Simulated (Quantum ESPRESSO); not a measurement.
Entries from a set of simulations; values are calculated unless marked as measured.

## E(M) of CrTe

Symmetry: P6_3/mmc, No. 194, hexagonal system. Conventional cell: a = 3.990 Å, b = 3.990 Å, c = 6.220 Å, α = 90.00°, β = 90.00°, γ = 120.00°. Cr has 6 Te at 2.78 Å and 2 Cr at 3.11 Å nearest. Nearest to Te lie 6 Cr at 2.78 Å. Farther neighbours and most contacts between anions are not listed.

```xyz
4
Lattice="3.9900 0.0000 0.0000 -1.9950 3.4554 0.0000 0.0000 0.0000 6.2200" Properties=species:S:1:pos:R:3 pbc="T T T"
Cr    0.0000    0.0000    0.0000
Cr    0.0000    0.0000    3.1100
Te    0.0000    2.3036    1.5550
Te    1.9950    1.1518    4.6650
```

| Quantity | Value |
| --- | --- |
| method | PBE; plane waves with GBRV 1.5 PBE potentials, no spin-orbit coupling (and 1 further level or step) |
| program | Quantum ESPRESSO 7.5 |
| settings of one run | GBRV 1.5 PBE, potential files Te: te_pbe_v1.uspp.F.UPF, Cr: cr_pbe_v1.5.uspp.F.UPF, cutoff 544.23 eV, 10×10×6 k-mesh, 31 bands, fermi-dirac occupations, smearing width 0.05 eV, collinear spin, SCF threshold 8.00e-9, starting moments 3 3 0 0 μB |
| cost | 13 runs, 8.7 min in all on 4 MPI ranks of AMD EPYC 7B13 (Zen 3), shared host (the runs of this entry) |
| notes | The run is spin-polarised, with a total moment of 7.22 μB a cell (absolute 7.69). All runs start parallel; opposed orders may lie lower. |
| moment of the free run | 7.22 μB a cell |
| energy at zero total moment | 2130 meV a cell over the lowest |
| ΔE/ΔM² from the lowest point to 7.98 and to 6.20 μB | 186 and 136 meV/μB² |

At zero total moment the site moments vanish, so the 2130 meV a cell is the energy of forming them. The points show one minimum alone.

[Logs and program files are shortened in this print: banners, set-up blocks, solver, clock and traceback lines can be left out without a mark of their own.]

[Logs are printed without paths, hosts, clocks, repeated set-up lines and the standing remarks that a program may print on its own settings, such as how far it seeks lower states.]

[Hosts, paths, dates, database ids (printed as entryN), source tags and the programs' standing remarks are cut or masked in the printed files.]

[Where a cell is said to come from a database of computed structures, the database is the Materials Project.]
